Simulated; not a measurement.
# Simulated STM of CO2 on 2H-MoS2, top site

Wanted: filled- and empty-state images of CO2 on 2H-MoS2, top site.

Main program and level: unnamed code; plane-wave DFT, PBE-D4, built-in PAW, in the first sound run; inputs show where later runs differ.

Most raw output is cut from this account.

### 1. The structure

The cell holds 30 atoms: 18 S, 9 Mo, 1 C and 2 O. Its edges and angles: a = 9.540 Å, b = 9.540 Å, c = 23.363 Å, α = 90.0°, β = 90.0°, γ = 120.0°. Vacuum lies along c.

### 2. Relaxation

The structure is relaxed first, because levels and dipoles at a surface follow the positions of the outer atoms.

input.yaml reads:

```yaml
crystal:
  lattice:
    - [9.54, 0.0, 0.0]
    - [-4.77, 8.2618823521, 0.0]
    - [0.0, 0.0, 23.3625977373]
  atoms:
    - { symbol: S, position: [0.11111111, 0.22222222, 0.3638294035] }
    - { symbol: S, position: [0.11111111, 0.55555556, 0.3638294035] }
    - { symbol: S, position: [0.11111111, 0.88888889, 0.3638294035] }
    - { symbol: S, position: [0.44444444, 0.22222222, 0.3638294035] }
    - { symbol: S, position: [0.44444444, 0.55555556, 0.3638294035] }
    - { symbol: S, position: [0.44444444, 0.88888889, 0.3638294035] }
    - { symbol: S, position: [0.77777778, 0.22222222, 0.3638294035] }
    - { symbol: S, position: [0.77777778, 0.55555556, 0.3638294035] }
[... 18 atom lines left out ...]
    - { symbol: S, position: [0.77777778, 0.88888889, 0.5034798728] }
    - { symbol: C, position: [0.1111111111, 0.2222222222, 0.6361705965] }
    - { symbol: O, position: [0.2346601677, 0.2222222222, 0.6361705965] }
    - { symbol: O, position: [0.9875620545, 0.2222222222, 0.6361705965] }
kpoints:
  mp_grid: { grid: [4, 4, 1] }
hamiltonian:
  xc: pbe
  dispersion: d4
scf:
  occupations: { method: fermi_dirac, width: 0.05 }
  convergence: { dr2_threshold: 1.0e-08 }
efield:
  axis: 3
  dipole_correction: true
  ramp_position: 0.97
  ramp_width: 0.06
relax:
  f_tol: 0.015
  max_steps: 90
  constraints: [{ sites: [0] }]
output:
  write_potential: true
  write_density: true
  volumetric_format: npy
```

Started as:

```
> dft run input.yaml --threads 4 --pin off --max-ram 12288MiB --backend cpu --events-out ev --progress --plain --runs-dir out
```

Wall time 5.8 min (4 threads of Arm Neoverse V2, shared host); peak memory 5.5 GiB; 23 min of CPU time.

This run has no spin polarisation, although Mo can carry a moment.

Relaxation path:

| step | energy less that of the first step (eV) | largest force component (eV/Å) |
| --- | --- | --- |
| 1 | 0.0000 | 1.4751 |
| 2 | -0.6123 | 0.8316 |
| 3 | -0.8901 | 0.1447 |
| 4 | -0.8944 | 0.0623 |
| 5 | -0.8945 | 0.0165 |
| 6 | -0.8945 | 0.0007 |

The run keeps the 2 symmetry operations that it works with, so distortions that break them were not tested.

The atoms that moved most (Å):

| atom | dx | dy | dz | length |
| --- | --- | --- | --- | --- |
| S19 | 0.000 | 0.001 | -0.159 | 0.159 |
| S25 | 0.000 | 0.001 | -0.145 | 0.145 |
| S22 | 0.000 | 0.001 | -0.145 | 0.145 |
| S24 | 0.000 | 0.000 | -0.145 | 0.145 |
| S20 | 0.000 | -0.002 | -0.145 | 0.145 |
| S23 | 0.000 | -0.002 | -0.145 | 0.145 |
| S27 | 0.001 | 0.001 | -0.145 | 0.145 |
| S21 | -0.001 | 0.001 | -0.145 | 0.145 |

This step gave:

| Quantity | Value |
| --- | --- |
| dipole along the normal | -0.002650 e·Å |

The relaxation took 6 steps and lowered the energy by 0.89 eV; the largest force on the free atoms ends at 6.6e-4 eV/Å.

The gap is 1.64 eV.

### 3. Band densities for the images

This step: plane-wave DFT, PBE-D4, built-in PAW; Tersoff-Hamann images.

In the Tersoff-Hamann model the current follows the density of the states between the Fermi level and the bias, at the tip's place. That density is a faint tail, so the mesh is dense, empty bands are added and converged tightly, and narrow windows give the spectrum.

input.yaml reads:

```yaml
crystal:
  lattice:
    - [9.54, 0.0, 0.0]
    - [-4.77, 8.2618823521, 0.0]
    - [0.0, 0.0, 23.3625977373]
  atoms:
    - { symbol: S, position: [0.11111111, 0.22222222, 0.3638294035] }
    - { symbol: S, position: [0.1111545599, 0.5557663595, 0.3639276108] }
    - { symbol: S, position: [0.1111661837, 0.8887675166, 0.3639335082] }
    - { symbol: S, position: [0.4445648274, 0.2221342646, 0.3638822722] }
    - { symbol: S, position: [0.4446117996, 0.5557663595, 0.3639276108] }
    - { symbol: S, position: [0.444451411, 0.8889028219, 0.364002132] }
    - { symbol: S, position: [0.7775694372, 0.2221342646, 0.3638822722] }
    - { symbol: S, position: [0.7778132212, 0.5556264424, 0.364005733] }
[... 18 atom lines left out ...]
    - { symbol: S, position: [0.7779179391, 0.8890189262, 0.4972809631] }
    - { symbol: C, position: [0.1115205167, 0.2230410333, 0.6352333411] }
    - { symbol: O, position: [0.2342292042, 0.2230258082, 0.6353793707] }
    - { symbol: O, position: [0.988796604, 0.2230258082, 0.6353793707] }
kpoints:
  mp_grid: { grid: [6, 6, 1] }
hamiltonian:
  xc: pbe
  dispersion: d4
scf:
  occupations: { method: fermi_dirac, width: 0.05 }
  convergence: { dr2_threshold: 1.0e-09 }
  n_extra_bands: 42
efield:
  axis: 3
  dipole_correction: true
  ramp_position: 0.97
  ramp_width: 0.06
output:
  band_densities:
    - { e_range: [-1.2, 0] }
    - { e_range: [-2.0, 0] }
    - { e_range: [-2.8, 0] }
    - { e_range: [0, 1.2] }
    - { e_range: [0, 2.0] }
    - { e_range: [0, 2.8] }
    - { e_range: [-3.0, -2.8] }
    - { e_range: [-2.8, -2.6] }
    - { e_range: [-2.6, -2.4] }
    - { e_range: [-2.4, -2.2] }
    - { e_range: [-2.2, -2.0] }
    - { e_range: [-2.0, -1.8] }
    - { e_range: [-1.8, -1.6] }
    - { e_range: [-1.6, -1.4] }
    - { e_range: [-1.4, -1.2] }
    - { e_range: [-1.2, -1.0] }
    - { e_range: [-1.0, -0.8] }
    - { e_range: [-0.8, -0.6] }
    - { e_range: [-0.6, -0.4] }
    - { e_range: [-0.4, -0.2] }
    - { e_range: [-0.2, 0.0] }
    - { e_range: [0.0, 0.2] }
    - { e_range: [0.2, 0.4] }
    - { e_range: [0.4, 0.6] }
    - { e_range: [0.6, 0.8] }
    - { e_range: [0.8, 1.0] }
    - { e_range: [1.0, 1.2] }
    - { e_range: [1.2, 1.4] }
    - { e_range: [1.4, 1.6] }
    - { e_range: [1.6, 1.8] }
    - { e_range: [1.8, 2.0] }
    - { e_range: [2.0, 2.2] }
    - { e_range: [2.2, 2.4] }
    - { e_range: [2.4, 2.6] }
    - { e_range: [2.6, 2.8] }
    - { e_range: [2.8, 3.0] }
  band_residual_tolerance: 0.0001
  dos: { projected: true, e_range: [-5, 4] }
  write_potential: true
  write_density: true
  volumetric_format: npy
```

Run time: 9 min. Hardware: 4 threads; peak memory 8.8 GiB.

Numbers from this step:

```
dipole along the normal  : -0.002685 e·Å
decay constant at -1.2 V : 1.308 Å⁻¹
decay constant at -2 V   : 1.369 Å⁻¹
decay constant at -2.8 V : 1.410 Å⁻¹
decay constant at +1.2 V : 1.141 Å⁻¹
decay constant at +2 V   : 1.048 Å⁻¹
decay constant at +2.8 V : 1.011 Å⁻¹
```

Tip height over the top atom over a1 and a2. Constant current at the density 8.912e-07 e/Å^3, sample bias +2.8 V.

Values in Å, 12 rows by 16 columns, each cell a mean:
```
3.70 3.64 3.50 3.28 3.06 2.86 2.76 2.73 2.73 2.78 2.91 3.13 3.35 3.55 3.67 3.71
3.29 3.21 3.07 2.92 2.82 2.76 2.74 2.73 2.75 2.78 2.87 3.01 3.15 3.27 3.33 3.33
2.96 2.90 2.84 2.79 2.77 2.77 2.76 2.76 2.77 2.78 2.82 2.89 2.95 3.00 3.01 2.99
2.81 2.80 2.81 2.83 2.85 2.86 2.86 2.84 2.81 2.80 2.79 2.81 2.82 2.83 2.83 2.82
2.82 2.88 2.96 3.04 3.09 3.09 3.06 2.99 2.89 2.83 2.78 2.76 2.76 2.76 2.77 2.79
3.02 3.18 3.33 3.43 3.47 3.43 3.33 3.19 3.00 2.87 2.78 2.74 2.74 2.76 2.82 2.92
3.45 3.64 3.78 3.85 3.83 3.74 3.58 3.36 3.07 2.88 2.77 2.73 2.76 2.86 3.05 3.29
3.85 4.00 4.08 4.10 4.04 3.90 3.68 3.40 3.05 2.84 2.74 2.75 2.86 3.13 3.44 3.70
4.10 4.20 4.23 4.20 4.10 3.90 3.62 3.30 2.94 2.78 2.74 2.85 3.09 3.45 3.77 3.99
4.19 4.25 4.24 4.15 4.00 3.74 3.41 3.08 2.81 2.74 2.79 3.01 3.32 3.69 3.95 4.12
4.14 4.15 4.09 3.94 3.74 3.43 3.10 2.87 2.74 2.75 2.86 3.14 3.45 3.76 3.97 4.09
3.93 3.89 3.78 3.58 3.34 3.05 2.84 2.75 2.73 2.77 2.91 3.17 3.44 3.69 3.84 3.92
```
Columns: a1 from 0 to 0.984; rows upwards: a2 from 0 to 0.984.

Tip height over the top atom over a1 and a2. Constant current at the density 5.947e-07 e/Å^3, sample bias +2 V.

Values in Å, 12 rows by 16 columns, each cell a mean:
```
3.70 3.63 3.50 3.30 3.10 2.92 2.82 2.79 2.79 2.84 2.96 3.16 3.36 3.55 3.66 3.71
3.32 3.23 3.11 2.98 2.88 2.82 2.80 2.79 2.81 2.85 2.93 3.06 3.18 3.29 3.35 3.35
3.00 2.95 2.90 2.86 2.84 2.83 2.83 2.83 2.83 2.85 2.88 2.94 3.00 3.04 3.05 3.03
2.86 2.86 2.87 2.89 2.91 2.93 2.92 2.90 2.87 2.86 2.85 2.86 2.87 2.88 2.88 2.87
2.88 2.94 3.01 3.09 3.14 3.14 3.10 3.04 2.95 2.89 2.84 2.82 2.81 2.82 2.82 2.85
3.06 3.21 3.35 3.45 3.48 3.45 3.35 3.22 3.04 2.92 2.84 2.80 2.79 2.81 2.87 2.97
3.45 3.63 3.77 3.84 3.82 3.73 3.57 3.37 3.10 2.93 2.82 2.79 2.81 2.91 3.08 3.30
3.82 3.97 4.06 4.07 4.02 3.87 3.66 3.40 3.08 2.89 2.81 2.81 2.91 3.14 3.43 3.68
4.07 4.17 4.21 4.17 4.07 3.86 3.60 3.30 2.98 2.84 2.81 2.90 3.11 3.44 3.74 3.96
4.16 4.22 4.21 4.12 3.97 3.71 3.40 3.11 2.87 2.80 2.85 3.04 3.32 3.66 3.92 4.09
4.11 4.12 4.06 3.92 3.72 3.42 3.12 2.91 2.80 2.81 2.91 3.16 3.44 3.74 3.94 4.07
3.91 3.88 3.77 3.58 3.35 3.08 2.90 2.81 2.79 2.83 2.96 3.19 3.44 3.67 3.83 3.90
```
Columns: a1 from 0 to 0.984; rows upwards: a2 from 0 to 0.984.

Tip height over the top atom over a1 and a2. Constant current at the density 1.829e-08 e/Å^3, sample bias -1.2 V.

Ten even steps from '0' (2.83 Å) to '9' (4.15 Å):
```
6665432100000012345666
5543221000000012234555
3332110000000011233343
2211000000000001122222
1100000000000000111111
0000000000000000000000
0000000000000000000000
0000111111100000000000
0011222222110000000000
1122333332211000000000
2334455443321000000011
3456666654321000000123
5667777665321000001234
6788888765321000012346
7899998765321000013467
8999998764310000124578
9999998754210001235678
9999987643200001245789
9999876532100012346789
8988765421000012356788
8877654210000012356778
7665532100000012345667
```
Columns: a1 from 0 to 0.984; rows upwards: a2 from 0 to 0.984.

Tip height over the top atom over a1 and a2. Constant current at the density 4.107e-08 e/Å^3, sample bias -2 V.

Values in Å, 12 rows by 16 columns, each cell a mean:
```
3.58 3.53 3.41 3.22 3.03 2.85 2.75 2.72 2.72 2.77 2.89 3.09 3.28 3.45 3.55 3.59
3.18 3.12 3.01 2.89 2.80 2.74 2.72 2.71 2.73 2.76 2.84 2.96 3.07 3.16 3.21 3.21
2.88 2.84 2.80 2.76 2.74 2.73 2.73 2.73 2.74 2.75 2.78 2.83 2.87 2.91 2.91 2.90
2.76 2.76 2.77 2.78 2.80 2.80 2.80 2.79 2.77 2.76 2.75 2.75 2.76 2.77 2.76 2.76
2.77 2.83 2.90 2.97 3.00 3.01 2.98 2.92 2.85 2.78 2.74 2.72 2.72 2.72 2.73 2.75
2.97 3.11 3.24 3.33 3.36 3.33 3.24 3.12 2.95 2.83 2.75 2.71 2.71 2.73 2.78 2.88
3.38 3.55 3.68 3.74 3.73 3.64 3.50 3.30 3.03 2.86 2.75 2.71 2.74 2.84 3.02 3.23
3.76 3.90 3.98 3.99 3.94 3.81 3.61 3.36 3.04 2.84 2.74 2.75 2.86 3.11 3.39 3.63
4.01 4.10 4.13 4.10 4.01 3.82 3.57 3.29 2.95 2.79 2.75 2.86 3.09 3.42 3.70 3.91
4.10 4.14 4.13 4.05 3.92 3.68 3.39 3.09 2.83 2.76 2.81 3.02 3.31 3.63 3.87 4.03
4.03 4.04 3.99 3.86 3.67 3.39 3.10 2.88 2.75 2.76 2.87 3.14 3.42 3.69 3.88 3.99
3.82 3.78 3.69 3.51 3.30 3.04 2.84 2.75 2.72 2.77 2.90 3.14 3.38 3.60 3.74 3.80
```
Columns: a1 from 0 to 0.984; rows upwards: a2 from 0 to 0.984.

Density over a1 and a2. Constant height 3.5 Å over the top atom, sample bias -1.2 V.

Values in units of 1e-7 e/Å³, 12 rows by 16 columns, each cell a mean:
```
0.3 0.2 0.2 0.1 0.1 0.1 0.0 0.0 0.0 0.0 0.1 0.1 0.1 0.2 0.2 0.3
0.1 0.1 0.1 0.1 0.0 0.0 0.0 0.0 0.0 0.0 0.1 0.1 0.1 0.1 0.1 0.1
0.1 0.1 0.0 0.0 0.0 0.0 0.0 0.0 0.0 0.0 0.0 0.1 0.1 0.1 0.1 0.1
0.0 0.0 0.0 0.0 0.0 0.0 0.0 0.0 0.0 0.0 0.0 0.0 0.0 0.0 0.0 0.0
0.0 0.1 0.1 0.1 0.1 0.1 0.1 0.1 0.1 0.0 0.0 0.0 0.0 0.0 0.0 0.0
0.1 0.1 0.1 0.1 0.2 0.1 0.1 0.1 0.1 0.1 0.0 0.0 0.0 0.0 0.0 0.1
0.2 0.2 0.3 0.4 0.4 0.3 0.2 0.1 0.1 0.1 0.0 0.0 0.0 0.1 0.1 0.1
0.4 0.6 0.7 0.7 0.6 0.4 0.2 0.1 0.1 0.1 0.0 0.0 0.1 0.1 0.2 0.3
0.7 1.0 1.1 1.0 0.7 0.4 0.2 0.1 0.1 0.0 0.0 0.1 0.1 0.2 0.3 0.5
0.9 1.1 1.1 0.8 0.6 0.3 0.2 0.1 0.1 0.0 0.0 0.1 0.1 0.3 0.5 0.8
0.8 0.8 0.7 0.5 0.3 0.2 0.1 0.1 0.0 0.0 0.1 0.1 0.2 0.3 0.5 0.7
0.4 0.4 0.3 0.2 0.1 0.1 0.1 0.0 0.0 0.0 0.1 0.1 0.2 0.2 0.4 0.4
```
Columns: a1 from 0 to 0.984; rows upwards: a2 from 0 to 0.984.

The local density of states 4 A over the top atom by energy, zero at the Fermi level of the run, which the smearing sets inside the gap; values in e/(Å³ eV):

| energy (eV) | mean over the cell | over C (atom 28) | over O (atom 29) |
| --- | --- | --- | --- |
| -2.90 | 2.4e-9 | 1.9e-8 | 1.3e-8 |
| -2.70 | 6.7e-9 | 5.4e-8 | 4.1e-8 |
| -2.50 | 3.9e-9 | 3.2e-8 | 2.4e-8 |
| -2.30 | 4.7e-9 | 3.9e-8 | 2.8e-8 |
| -2.10 | 7.4e-9 | 5.8e-8 | 4.0e-8 |
| -1.90 | 1.6e-8 | 1.1e-7 | 7.6e-8 |
| -1.70 | 3.7e-9 | 2.9e-8 | 2.0e-8 |
| -1.50 | 4.0e-9 | 3.1e-8 | 2.2e-8 |
| -1.30 | 4.0e-9 | 2.8e-8 | 2.0e-8 |
| -1.10 | 7.3e-9 | 4.6e-8 | 3.2e-8 |
| -0.90 | 1.7e-8 | 9.7e-8 | 6.6e-8 |
| -0.70 | 0 | 0 | 0 |
| -0.50 | 0 | 0 | 0 |
| -0.30 | 0 | 0 | 0 |
| -0.10 | 0 | 0 | 0 |
| 0.10 | 0 | 0 | 0 |
| 0.30 | 0 | 0 | 0 |
| 0.50 | 0 | 0 | 0 |
| 0.70 | 7.6e-13 | 8.7e-14 | 4.0e-12 |
| 0.90 | 1.8e-10 | 1.1e-9 | 9.3e-10 |
| 1.10 | 6.3e-8 | 3.9e-7 | 2.8e-7 |
| 1.30 | 2.2e-7 | 1.2e-6 | 8.8e-7 |
| 1.50 | 1.7e-7 | 7.9e-7 | 5.8e-7 |
| 1.70 | 3.6e-7 | 1.7e-6 | 1.2e-6 |
| 1.90 | 2.3e-7 | 1.1e-6 | 8.3e-7 |
| 2.10 | 8.5e-8 | 4.0e-7 | 3.0e-7 |
| 2.30 | 1.9e-7 | 1.1e-6 | 8.0e-7 |
| 2.50 | 1.5e-7 | 7.7e-7 | 6.1e-7 |
| 2.70 | 1.5e-7 | 7.2e-7 | 5.4e-7 |
| 2.90 | 1.4e-7 | 7.6e-7 | 6.0e-7 |

States from 0 to 2.8 eV. Table of planar mean of the window's density by height over the top atom:

| height over the top atom (Å) | planar mean of the window's density (e/Å³) |
| --- | --- |
| 1.50 | 4.6e-5 |
| 1.75 | 2.9e-5 |
| 2.00 | 1.8e-5 |
| 2.25 | 1.1e-5 |
| 2.50 | 6.8e-6 |
| 2.75 | 4.1e-6 |
| 3.00 | 2.5e-6 |
| 3.25 | 1.5e-6 |
| 3.50 | 8.9e-7 |
| 3.75 | 5.4e-7 |
| 4.00 | 3.2e-7 |
| 4.25 | 1.9e-7 |
| 4.50 | 1.2e-7 |
| 4.75 | 7.2e-8 |
| 5.00 | 4.4e-8 |
| 5.25 | 2.7e-8 |
| 5.50 | 1.6e-8 |
| 5.75 | 1.0e-8 |
| 6.00 | 6.2e-9 |
| 6.25 | 3.9e-9 |
| 6.50 | 2.5e-9 |
| 6.75 | 1.6e-9 |
| 7.00 | 1.1e-9 |

Projected DOS per atom over height of the atomic layer and energy from the Fermi level. Layers: S9 Mo9 S9 CO2 from below.

Ten even steps from '_' (0.0 states/eV) to '@' (3.1 states/eV), each cell a mean:
```
__..____
..--..__
..::..__
..--..__
..++..__
::%%::__
::%%::__
__..____
________
________
________
________
__--____
..**..__
--..--__
::..::__
==--==__
..::..__
..::..__
======@@
......__
==--==__
```
Columns: height of the atomic layer (Å) from 8.50 to 14.8 (not evenly spaced); rows upwards: energy from the Fermi level (eV) from -4.97 to 3.92.

Band density in the ca plane at fractional y = 0.222, with atoms of S and C and O within 0.2 Å of it.

Ten steps, logarithmic in the rise over the least value, from '0' (0.00 × 1e-2 Å⁻³) to '9' (4.48 × 1e-2 Å⁻³), each cell a mean:
```
00000000000000011222345899644322210022100000
00000000000000011222345899644322110000000000
00000000000000012344555787555444311000000000
00000000000000123566664565456676421000000000
00000000000000124687454222354687531000000000
00000000000000124787454222354687531000000000
00000000000000124577664455466676431000000000
00000000000000112445555687555554321000000000
00000000000000011222345899644322210000000000
00000000000000011222345899644322210000000000
00000000000000012344555787555444321000000000
00000000000000123566664565456676421000000000
00000000000000124687454222354687531000000000
00000000000000124787454222354687531000000000
00000000000000124577664455456676421000000000
00000000000000112445555687555554321000000000
00000000000000011222345899644322210000000000
00000000000000011222345899644322110012000000
00000000000000012344555787555443310023100000
00000000000000123566664555456666421011000000
00000000000000124687454222354687531000110000
00000000000000124787454222354687531000110000
00000000000000124577664455456676421011000000
00000000000000112445555687555544310023100000
```
Columns run along c (16.0 Å, from fractional 0.05 to 0.74 of the cell), rows up along a (9.5 Å). Atoms in or near the plane, at fractional coordinates: S at (0.36, 0.11), S at (0.36, 0.44), S at (0.36, 0.78), S at (0.50, 0.11), S at (0.50, 0.44), S at (0.50, 0.78), C at (0.64, 0.11), O at (0.64, 0.23), O at (0.64, 0.99).

Band density in the ca plane at fractional y = 0.222, with atoms of S and C and O within 0.2 Å of it.

Ten steps, logarithmic in the rise over the least value, from '0' (0.00 Å⁻³) to '9' (0.19 Å⁻³), each cell a mean:
```
12234556998554332100032100000000000000000000
12234456998554322100000000000000000000000000
23456666887666654210000000000000000000000000
35788776666777876421000000000000000000000000
46897676435776897531000000000000000000000000
46897676435775897531000000000000000000000000
35788876666788886421000000000000000000000000
23566666887666654310000000000000000000000000
12234556998554332110000000000000000000000000
12234456998554322110000000000000000000000000
23456666887666654210000000000000000000000000
35788776666777876421000000000000000000000000
46897676435776897531000000000000000000000000
46897676435775897531000000000000000000000000
35788876666788886421000000000000000000000000
23566666887666654310000000000000000000000000
12234556998554332100000000000000000000000000
12234456998554322100021100000000000000000000
23456666887666554210132100000000000000000000
35788776666777876420011000000000000000000000
46897676435776897531000100000000000000000000
46897676435775897531000110000000000000000000
35788876666777886420010000000000000000000000
23566666887666654210132100000000000000000000
```
Columns run along c (16.0 Å, from fractional 0.29 to 0.98 of the cell), rows up along a (9.5 Å). Atoms in or near the plane, at fractional coordinates: S at (0.36, 0.11), S at (0.36, 0.44), S at (0.36, 0.78), S at (0.50, 0.11), S at (0.50, 0.44), S at (0.50, 0.78), C at (0.64, 0.11), O at (0.64, 0.23), O at (0.64, 0.99).

Band density in the ca plane at fractional y = 0.222, with atoms of S and C and O within 0.2 Å of it.

Values in Å⁻³, 13 rows by 16 columns, each cell a mean:
```
0.00 0.00 0.00 0.00 0.01 0.03 0.06 0.17 0.05 0.02 0.00 0.00 0.00 0.00 0.00 0.00
0.00 0.00 0.00 0.00 0.03 0.12 0.11 0.10 0.12 0.10 0.02 0.00 0.00 0.00 0.00 0.00
0.00 0.00 0.00 0.00 0.10 0.25 0.15 0.04 0.15 0.29 0.04 0.00 0.00 0.00 0.00 0.00
0.00 0.00 0.00 0.00 0.06 0.22 0.15 0.06 0.17 0.22 0.03 0.00 0.00 0.00 0.00 0.00
0.00 0.00 0.00 0.00 0.01 0.04 0.07 0.15 0.06 0.04 0.01 0.00 0.00 0.00 0.00 0.00
0.00 0.00 0.00 0.00 0.02 0.06 0.08 0.13 0.08 0.05 0.01 0.00 0.00 0.00 0.00 0.00
0.00 0.00 0.00 0.00 0.08 0.23 0.15 0.05 0.17 0.25 0.04 0.00 0.00 0.00 0.00 0.00
0.00 0.00 0.00 0.00 0.09 0.25 0.15 0.04 0.16 0.28 0.04 0.00 0.00 0.00 0.00 0.00
0.00 0.00 0.00 0.00 0.02 0.09 0.09 0.12 0.10 0.08 0.01 0.00 0.00 0.00 0.00 0.00
0.00 0.00 0.00 0.00 0.01 0.03 0.06 0.16 0.05 0.02 0.00 0.01 0.01 0.00 0.00 0.00
0.00 0.00 0.00 0.00 0.05 0.19 0.14 0.07 0.15 0.17 0.02 0.00 0.00 0.00 0.00 0.00
0.00 0.00 0.00 0.00 0.10 0.25 0.15 0.04 0.14 0.29 0.04 0.00 0.00 0.00 0.00 0.00
0.00 0.00 0.00 0.00 0.04 0.16 0.12 0.08 0.14 0.13 0.02 0.01 0.00 0.00 0.00 0.00
```
Columns run along c (16.0 Å, from fractional 0.12 to 0.81 of the cell), rows up along a (9.5 Å). Atoms in or near the plane, at fractional coordinates: S at (0.36, 0.11), S at (0.36, 0.44), S at (0.36, 0.78), S at (0.50, 0.11), S at (0.50, 0.44), S at (0.50, 0.78), C at (0.64, 0.11), O at (0.64, 0.23), O at (0.64, 0.99).

Over the biases and setpoints the corrugation runs from 1.3 to 1.6 Å.

[end of part 1 of 2]

[Logs are printed without paths, hosts, clocks, repeated set-up lines and the standing remarks that a program may print on its own settings, such as how far it seeks lower states.]

[Hosts, paths, dates, database ids (printed as entryN), source tags and the programs' standing remarks are cut or masked in the printed files.]
